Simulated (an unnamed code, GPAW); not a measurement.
# The basis that the transmission of a Sn chain with a P atom bridging one bond needs

How well does a Sn chain with a P atom bridging one bond conduct at low bias, and how far do basis and functional move the answer?

Main program and level: GPAW 26.7.0 and the unnamed code; GPAW LCAO, PAW setups; Landauer transmission from Green's functions with principal layers (ASE), zero bias.

## 1. Starting point

The cell holds 11 atoms: 10 Sn and 1 P. Cell: a = 9.000 Å, b = 9.000 Å, c = 27.700 Å, α = 90.0°, β = 90.0°, γ = 90.0°. Regions: left lead, 5 atoms (5 Sn); channel, 1 atom (1 P); right lead, 5 atoms (5 Sn). Vacuum lies along a and b. The structure is stacked along c, and the current runs across the ab planes.

## 2. Plane-wave reference (r2SCAN)

A plane-wave run comes first: its basis does not favour the atoms, so it serves as the reference for the orbital bases.

input.yaml reads:

```yaml
crystal:
  lattice:
    - [9.0, 0.0, 0.0]
    - [0.0, 9.0, 0.0]
    - [0.0, 0.0, 27.7]
  atoms:
    - { symbol: Sn, position: [0.5, 0.5, 0.0496389892] }
    - { symbol: Sn, position: [0.5, 0.5, 0.1489169675] }
    - { symbol: Sn, position: [0.5, 0.5, 0.2481949458] }
    - { symbol: Sn, position: [0.5, 0.5, 0.3474729242] }
    - { symbol: Sn, position: [0.5, 0.5, 0.4467509025] }
    - { symbol: P, position: [0.706728649, 0.5, 0.5] }
    - { symbol: Sn, position: [0.5, 0.5, 0.5532490975] }
    - { symbol: Sn, position: [0.5, 0.5, 0.6525270758] }
    - { symbol: Sn, position: [0.5, 0.5, 0.7518050542] }
    - { symbol: Sn, position: [0.5, 0.5, 0.8510830325] }
    - { symbol: Sn, position: [0.5, 0.5, 0.9503610108] }
kpoints:
  mp_grid: { grid: [1, 1, 3] }
hamiltonian:
  xc: r2scan
scf:
  occupations: { method: fermi_dirac, width: 0.1 }
output:
  transmission:
    leads: [[0, 1]]
    e_range: [-2, 2]
    de: 0.05
    kmesh: [1, 1]
    reduced_basis: true
  write_potential: true
  write_density: true
  volumetric_format: npy
  elf: true
```

The run is started by

```sh
$ dft run input.yaml --threads 2 --pin off --max-ram 4096MiB --backend cpu --events-out ev --progress --plain --runs-dir out
```

Output:

```text
Engine: dft, aarch64-unknown-linux-gnu
Pseudopotentials: kind: paw
Pseudopotential: Sn, paw, valence charge 14, recommended cutoff 500 eV (meta_gga), Sn.paw
Pseudopotential: P, paw, valence charge 5, recommended cutoff 500 eV (meta_gga), P.paw
Functional definition: r2SCAN
  parameter k0 = 0.174
  parameter k1 = 0.065
  parameter a1 = 4.9479
  exchange = r2scan_x(k0 = k0, k1 = k1, a1 = a1)
  correlation = r2scan_c
Error: memory limit exceeded: the `transmission` phase of `transmission` needs 6.14 GiB against the run's memory maximum of 4.00 GiB; largest carriers: source scf tables 2.96 GiB, transmission 2.71 GiB, unmodelled-tail allowance 0.30 GiB, source scf state 0.16 GiB; this run sums exchange and correlation above basis.xc_grid: 1 (its plan line states the level, which a resume's fixed deck keeps): xc box scratch, where t [...]
with nothing else changed it takes a maximum of at least 6.14 GiB, with nothing to spare, and 6.76 GiB leaves up to a tenth: --max-ram 6.76GiB where that set the maximum, else more of the term that did, and with no share typed, where 6.76 GiB is over 0.88 of the host's memory or its container's limit, a share of 0.88 or more that holds the maximum too (--max-ram-frac F), where one does; The budget is ten elevenths of [...]
`transmission` follows the SCF: where the deck gives it k-points, a mesh or a band count of its own, those are what to reduce (not on a resume, whose deck is fixed)
```

Elapsed: 2.7 s, on 2 threads of Arm Neoverse V2, shared host; peak memory 0.31 GiB.

The program refused the input before any cycle.

The program's message: “Error: memory limit exceeded: the `transmission` phase of `transmission` needs 6.14 GiB against the run's memory maximum of 4.00 GiB; largest carriers: source scf tables 2.96 GiB, transmission 2.71 Gi …”

## 3. GPAW, dzp

The script solves lead and junction separately, takes H and S in the orbital basis, and joins semi-infinite leads through their self-energies; the dzp basis is the working standard.

This step: GPAW LCAO, PAW setups; Landauer transmission from Green's functions with principal layers (ASE), zero bias (GPAW 26.7.0).

run.py reads:

```python
import json
import numpy as np
from ase import Atoms
from ase.transport.calculators import TransportCalculator
from gpaw import GPAW, FermiDirac
from gpaw.lcao.tools import get_lcao_hamiltonian
from scipy.linalg import eigh

# The junction with lead layers at both ends, along the third cell vector
device = Atoms(
    ['Sn', 'Sn', 'Sn', 'Sn', 'Sn', 'P', 'Sn', 'Sn', 'Sn', 'Sn', 'Sn'],
    positions=[
        [4.50000, 4.50000, 1.37500],
        [4.50000, 4.50000, 4.12500],
        [4.50000, 4.50000, 6.87500],
        [4.50000, 4.50000, 9.62500],
        [4.50000, 4.50000, 12.37500],
        [6.36056, 4.50000, 13.85000],
        [4.50000, 4.50000, 15.32500],
        [4.50000, 4.50000, 18.07500],
        [4.50000, 4.50000, 20.82500],
        [4.50000, 4.50000, 23.57500],
        [4.50000, 4.50000, 26.32500]],
    cell=[[9.0, 0.0, 0.0], [0.0, 9.0, 0.0], [0.0, 0.0, 27.7]],
    pbc=True)

# One principal layer of the lead: the first 3 atoms of the device
lead = Atoms(
    ['Sn', 'Sn', 'Sn'],
    positions=[
        [4.50000, 4.50000, 1.37500],
        [4.50000, 4.50000, 4.12500],
        [4.50000, 4.50000, 6.87500]],
    cell=[[9.0, 0.0, 0.0], [0.0, 9.0, 0.0], [0.0, 0.0, 8.25]],
    pbc=True)

settings = dict(mode='lcao', basis='dzp', xc='PBE', h=0.2,
                occupations=FermiDirac(0.1), maxiter=250,
                mixer=dict(beta=0.1, nmaxold=8, weight=100.0),
                convergence=dict(density=0.0001))
energies = np.arange(-2, 2 + 1e-9, 0.05)
eta = 0.0001
n1, n2 = 1, 1
# k and -k transmit alike, so half of the mesh across the current serves
mesh = [(i, j) for i in range(n1) for j in range(n2) if (i, j) <= (-i % n1, -j % n2)]
weights = np.array([1 if (i, j) == (-i % n1, -j % n2) else 2 for i, j in mesh]) / (n1 * n2)

# [... helper functions left out ...]
fermi_lead = ground_state(lead, (1, 1, 14), 'lead.txt')
fermi_device = ground_state(device, (1, 1, 3), 'device.txt')
# [... loop over the mesh left out, but for ...]
        # Shift the lead onto the potential of the device's first layer
        shift = ((H[:, 0, 0] - H0[:, 0, 0]) / S0[0, 0]).real.mean()
# [...]
kT = 8.617333e-5 * 300
bias = [0.1, 0.2, 0.5, 1.0, 1.5, 2.0]
# [... integrals and printing left out ...]
```

The run is started by

```sh
$ OMP_NUM_THREADS=1 OPENBLAS_NUM_THREADS=2 python run.py
```

Output:

```text
basis functions: device 243, principal layer 69
Fermi level: lead -2.9469 eV, device -2.8635 eV; lead shifted by 0.0106 eV
largest coupling past the next layer 3.84e-07 eV, largest misfit of the first layer 0.059 eV
  E-E_F (eV)   T (one spin)  [channel counts left out]
    -2.000    3.0586e-01
    -1.950    2.5737e-01
    -1.900    2.1097e-01
    -1.850    1.6730e-01
    -1.800    1.2711e-01
    -1.750    9.1226e-02
    -1.700    6.0455e-02
    -1.650    3.5534e-02
    -1.600    1.7030e-02
    -1.550    5.2611e-03
    -1.500    2.3583e-04
    -1.450    1.6186e-03
    -1.400    8.7249e-03
    -1.350    2.0544e-02
    -1.300    3.5778e-02
    -1.250    5.2872e-02
[...]
1.650    1.0338e+00
     1.700    1.0317e+00
     1.750    1.0348e+00
     1.800    1.0427e+00
     1.850    1.0552e+00
     1.900    1.0717e+00
     1.950    1.0914e+00
     2.000    1.1136e+00
conductance at 300 K: 1.4277 G0 a cell; thermopower 0.8763 uV/K
current from the zero-bias T(E) at 0.1 V: 11.059 uA
current from the zero-bias T(E) at 0.2 V: 22.099 uA
current from the zero-bias T(E) at 0.5 V: 54.896 uA
current from the zero-bias T(E) at 1.0 V: 106.74 uA
current from the zero-bias T(E) at 1.5 V: 152.27 uA
current from the zero-bias T(E) at 2.0 V: 182.15 uA
```

This step gave:

- conductance: 1.428 G₀
- largest coupling past the next principal layer: 3.84e-7 eV
- largest misfit of the first principal layer: 0.05854 eV
- shift that aligns the lead: 0.01062 eV
- basis functions of the junction: 243
- basis functions of a principal layer: 69
- transmission at the Fermi level (one spin): 1.429

One spin. The transmission, zone mean by energy, zero at the Fermi level:

| energy (eV) | transmission, zone mean |
| --- | --- |
| -2.00 | 0.306 |
| -1.90 | 0.211 |
| -1.80 | 0.127 |
| -1.70 | 0.0605 |
| -1.55 | 0.00526 |
| -1.45 | 0.00162 |
| -1.35 | 0.0205 |
| -1.25 | 0.0529 |
| -1.15 | 0.0851 |
| -1.05 | 0.0982 |
| -0.90 | 0.0140 |
| -0.80 | 0.804 |
| -0.70 | 0.934 |
| -0.60 | 1.07 |
| -0.50 | 1.20 |
| -0.40 | 1.31 |
| -0.25 | 1.42 |
| -0.15 | 1.44 |
| -0.10 | 1.44 |
| -0.05 | 1.44 |
| 0.00 | 1.43 |
| 0.05 | 1.42 |
| 0.15 | 1.40 |
| 0.25 | 1.37 |
| 0.40 | 1.35 |
| 0.50 | 1.33 |
| 0.60 | 1.32 |
| 0.70 | 1.31 |
| 0.80 | 1.30 |
| 0.90 | 1.28 |
| 1.05 | 1.25 |
| 1.15 | 1.21 |
| 1.25 | 1.17 |
| 1.35 | 1.13 |
| 1.45 | 1.09 |
| 1.55 | 1.05 |
| 1.70 | 1.03 |
| 1.80 | 1.04 |
| 1.90 | 1.07 |
| 2.00 | 1.11 |

Not self-consistent under bias; the bias window is split evenly. Table of current through one cell, from the zero-bias transmission by bias:

```csv
bias (V),"current through one cell, from the zero-bias transmission (μA)"
0.100,11.1
0.200,22.1
0.500,54.9
1.000,107
1.500,152
2.000,182
```

Transmission of the three most open eigenchannels against energy, zero at the Fermi level:

```
energy (eV)  channel 1  channel 2  channel 3
      -2.00      0.306          0          0
      -1.90      0.211          0          0
      -1.80      0.127          0          0
      -1.70     0.0605          0          0
      -1.55    0.00526          0          0
      -1.45    0.00162          0          0
      -1.35     0.0205          0          0
      -1.25     0.0529          0          0
      -1.15     0.0851          0          0
      -1.05     0.0982          0          0
      -0.90     0.0140    2.9e-10    1.5e-11
      -0.80      0.804     7.5e-7     6.3e-8
      -0.70      0.804      0.129     1.1e-6
      -0.60      0.870      0.202    0.00163
      -0.50      0.911      0.286    0.00561
      -0.40      0.930      0.373     0.0115
      -0.25      0.939      0.456     0.0235
      -0.15      0.940      0.469     0.0327
      -0.05      0.941      0.454     0.0413
       0.00      0.942      0.441     0.0451
       0.05      0.944      0.426     0.0483
       0.15      0.948      0.395     0.0530
       0.25      0.953      0.366     0.0554
       0.40      0.960      0.331     0.0560
       0.50      0.965      0.314     0.0552
       0.60      0.969      0.300     0.0541
       0.70      0.972      0.286     0.0529
       0.80      0.975      0.272     0.0518
       0.90      0.978      0.254     0.0508
       1.05      0.981      0.216     0.0495
       1.15      0.982      0.182     0.0488
       1.25      0.984      0.141     0.0481
       1.35      0.985     0.0967     0.0474
       1.45      0.988     0.0540     0.0465
       1.55      0.986     0.0459     0.0201
       1.70      0.988     0.0442     6.1e-5
       1.80      0.988     0.0428     0.0118
       1.90      0.989     0.0419     0.0411
       2.00      0.989     0.0853     0.0392
```

Couplings past the next layer reach 3.8e-7 eV, small enough to drop; the matrix elements of the cell's first layer differ from the bulk lead's by up to 0.059 eV. That layer keeps its own values in the calculation, and only beyond it is the lead taken as perfect. The Fermi levels of lead and junction count from different zeros of potential, one for each periodic cell; with both set to zero, the small remaining shift is what aligns them. By hand: G = 1.428 × 77.48 μS = 111 μS, a resistance of 9.04 kΩ; at 0.1 V a linear junction would pass 11.1 μA, and the integral over the bias window gives 11.1 μA.

## 4. Single-zeta polarised basis

One radial function a shell plus polarisation makes the matrices smaller; the question is what that costs.

run.py, as its differences from that of step 3:

```diff
@@ -36,3 +36,3 @@
 
-settings = dict(mode='lcao', basis='dzp', xc='PBE', h=0.2,
+settings = dict(mode='lcao', basis='szp(dzp)', xc='PBE', h=0.2,
                 occupations=FermiDirac(0.1), maxiter=250,
```

Output:

```text
basis functions: device 149, principal layer 42
Fermi level: lead -3.2113 eV, device -3.1280 eV; lead shifted by 0.0051 eV
largest coupling past the next layer 3.63e-07 eV, largest misfit of the first layer 0.060 eV
  E-E_F (eV)   T (one spin)  [channel counts left out]
    -2.000    2.6375e-01
    -1.950    2.1223e-01
    -1.900    1.6494e-01
    -1.850    1.2249e-01
    -1.800    8.5539e-02
    -1.750    5.4694e-02
    -1.700    3.0479e-02
    -1.650    1.3249e-02
    -1.600    3.1345e-03
    -1.550    4.7663e-06
    -1.500    3.4557e-03
    -1.450    1.2821e-02
    -1.400    2.7205e-02
    -1.350    4.5525e-02
    -1.300    6.6559e-02
    -1.250    8.8973e-02
[...]
1.650    1.0634e+00
     1.700    1.0474e+00
     1.750    1.0353e+00
     1.800    1.0277e+00
     1.850    1.0247e+00
     1.900    1.0263e+00
     1.950    1.0325e+00
     2.000    1.0429e+00
conductance at 300 K: 1.4488 G0 a cell; thermopower 0.7251 uV/K
current from the zero-bias T(E) at 0.1 V: 11.222 uA
current from the zero-bias T(E) at 0.2 V: 22.424 uA
current from the zero-bias T(E) at 0.5 V: 55.678 uA
current from the zero-bias T(E) at 1.0 V: 108.11 uA
current from the zero-bias T(E) at 1.5 V: 153.23 uA
current from the zero-bias T(E) at 2.0 V: 182.66 uA
```

This step gave:

```yaml
conductance: 1.449 G₀
largest_coupling_past_the_next_principal_layer: 3.63e-7 eV
largest_misfit_of_the_first_principal_layer: 0.06038 eV
shift_that_aligns_the_lead: 0.005135 eV
basis_functions_of_the_junction: 149
basis_functions_of_a_principal_layer: 42
transmission_at_the_fermi_level_one_spin: 1.450
```

One spin. Transmission, zone mean against energy, zero at the Fermi level:

energy (eV), transmission, zone mean and a bar:
```
    -2.00       0.26 #####
    -1.85       0.12 ##
    -1.70       0.03 #
    -1.60       0.00 
    -1.45       0.01 
    -1.30       0.07 #
    -1.15       0.13 ###
    -1.05       0.16 ###
    -1.00       0.16 ###
    -0.90       0.11 ##
    -0.75       0.80 ################
    -0.60       1.05 ######################
    -0.50       1.19 #########################
    -0.35       1.36 ############################
    -0.20       1.45 ##############################
    -0.10       1.46 ##############################
    -0.05       1.46 ##############################
     0.00       1.45 ##############################
     0.05       1.44 ##############################
     0.20       1.41 #############################
     0.35       1.38 ############################
     0.50       1.37 ############################
     0.60       1.36 ############################
     0.75       1.35 ############################
     0.90       1.33 ###########################
     1.05       1.31 ###########################
     1.15       1.28 ##########################
     1.30       1.22 #########################
     1.45       1.15 ########################
     1.60       1.08 ######################
     1.70       1.05 ######################
     1.85       1.02 #####################
     2.00       1.04 #####################
```

Not self-consistent under bias; the bias window is split evenly. The current through one cell, from the zero-bias transmission by bias:

```
bias (V)  current through one cell, from the zero-bias transmission (μA)
   0.100                                                            11.2
   0.200                                                            22.4
   0.500                                                            55.7
   1.000                                                             108
   1.500                                                             153
   2.000                                                             183
```

Transmission of the three most open eigenchannels against energy, zero at the Fermi level:

| energy (eV) | channel 1 | channel 2 | channel 3 |
| --- | --- | --- | --- |
| -2.00 | 0.264 | 0 | 0 |
| -1.85 | 0.122 | 0 | 0 |
| -1.70 | 0.0305 | 0 | 0 |
| -1.60 | 0.00313 | 0 | 0 |
| -1.45 | 0.0128 | 0 | 0 |
| -1.30 | 0.0666 | 0 | 0 |
| -1.15 | 0.132 | 0 | 0 |
| -1.05 | 0.160 | 0 | 0 |
| -0.90 | 0.110 | 3.2e-11 | 6.3e-12 |
| -0.75 | 0.724 | 0.0680 | 0.00727 |
| -0.60 | 0.846 | 0.203 | 4.3e-4 |
| -0.50 | 0.901 | 0.293 | 4.4e-4 |
| -0.35 | 0.934 | 0.424 | 0.00565 |
| -0.20 | 0.942 | 0.490 | 0.0152 |
| -0.05 | 0.944 | 0.486 | 0.0267 |
| 0.00 | 0.946 | 0.474 | 0.0302 |
| 0.05 | 0.947 | 0.460 | 0.0334 |
| 0.20 | 0.954 | 0.416 | 0.0403 |
| 0.35 | 0.962 | 0.378 | 0.0432 |
| 0.50 | 0.969 | 0.353 | 0.0435 |
| 0.60 | 0.973 | 0.341 | 0.0430 |
| 0.75 | 0.978 | 0.326 | 0.0418 |
| 0.90 | 0.982 | 0.309 | 0.0406 |
| 1.05 | 0.985 | 0.281 | 0.0395 |
| 1.15 | 0.986 | 0.254 | 0.0389 |
| 1.30 | 0.988 | 0.197 | 0.0380 |
| 1.45 | 0.990 | 0.126 | 0.0369 |
| 1.60 | 0.990 | 0.0565 | 0.0357 |
| 1.70 | 0.991 | 0.0347 | 0.0216 |
| 1.85 | 0.992 | 0.0328 | 3.8e-6 |
| 2.00 | 0.992 | 0.0306 | 0.0199 |

The conductance, 1.45 G₀, lies 1.5 % above that of the dzp run.

## 5. GPAW, sz: basis = "sz(dzp)"

One function for each valence shell of the setup, as for a first survey of a large system.

run.py, as its differences from that of step 4:

```diff
@@ -36,3 +36,3 @@
 
-settings = dict(mode='lcao', basis='szp(dzp)', xc='PBE', h=0.2,
+settings = dict(mode='lcao', basis='sz(dzp)', xc='PBE', h=0.2,
                 occupations=FermiDirac(0.1), maxiter=250,
```

Output:

```text
basis functions: device 94, principal layer 27
Fermi level: lead -3.0929 eV, device -3.0396 eV; lead shifted by 0.0127 eV
largest coupling past the next layer 4.07e-07 eV, largest misfit of the first layer 0.065 eV
  E-E_F (eV)   T (one spin)  [channel counts left out]
    -2.000    9.6709e-02
    -1.950    6.9719e-02
    -1.900    4.6589e-02
[...]
1.950    1.0388e+00
     2.000    1.0511e+00
conductance at 300 K: 1.4452 G0 a cell; thermopower 0.7311 uV/K
current from the zero-bias T(E) at 0.1 V: 11.195 uA
current from the zero-bias T(E) at 0.2 V: 22.374 uA
current from the zero-bias T(E) at 0.5 V: 55.631 uA
current from the zero-bias T(E) at 1.0 V: 108.38 uA
current from the zero-bias T(E) at 1.5 V: 153.51 uA
current from the zero-bias T(E) at 2.0 V: 185.6 uA
```

This step gave:

| Quantity | Value |
| --- | --- |
| conductance | 1.445 G₀ |
| largest coupling past the next principal layer | 4.07e-7 eV |
| largest misfit of the first principal layer | 0.06512 eV |
| shift that aligns the lead | 0.01275 eV |
| basis functions of the junction | 94 |
| basis functions of a principal layer | 27 |
| transmission at the Fermi level (one spin) | 1.446 |

One spin. The transmission, zone mean by energy, zero at the Fermi level:

energy (eV), transmission, zone mean and a bar:
```
    -2.00       0.10 ##
    -1.85       0.03 #
    -1.70       0.00 
    -1.60       0.01 
    -1.45       0.06 #
    -1.30       0.14 ###
    -1.15       0.22 #####
    -1.05       0.27 ######
    -0.95       0.29 ######
    -0.90       0.27 ######
    -0.75       0.73 ###############
    -0.60       1.05 ######################
    -0.50       1.22 #########################
    -0.35       1.38 ############################
    -0.20       1.45 ##############################
    -0.10       1.46 ##############################
    -0.05       1.45 ##############################
     0.00       1.45 ##############################
     0.05       1.44 ##############################
     0.20       1.41 #############################
     0.35       1.38 ############################
     0.50       1.36 ############################
     0.60       1.35 ############################
     0.75       1.33 ###########################
     0.90       1.31 ###########################
     1.05       1.27 ##########################
     1.15       1.24 #########################
     1.30       1.17 ########################
     1.45       1.10 #######################
     1.60       1.04 #####################
     1.70       1.02 #####################
     1.85       1.02 #####################
     2.00       1.05 ######################
```

The conductance, 1.45 G₀, lies 1.2 % above that of the dzp run.

[end of part 1 of 2]

[Logs are printed without paths, hosts, clocks, repeated set-up lines and the standing remarks that a program may print on its own settings, such as how far it seeks lower states.]

[Hosts, paths, dates, database ids (printed as entryN), source tags and the programs' standing remarks are cut or masked in the printed files.]
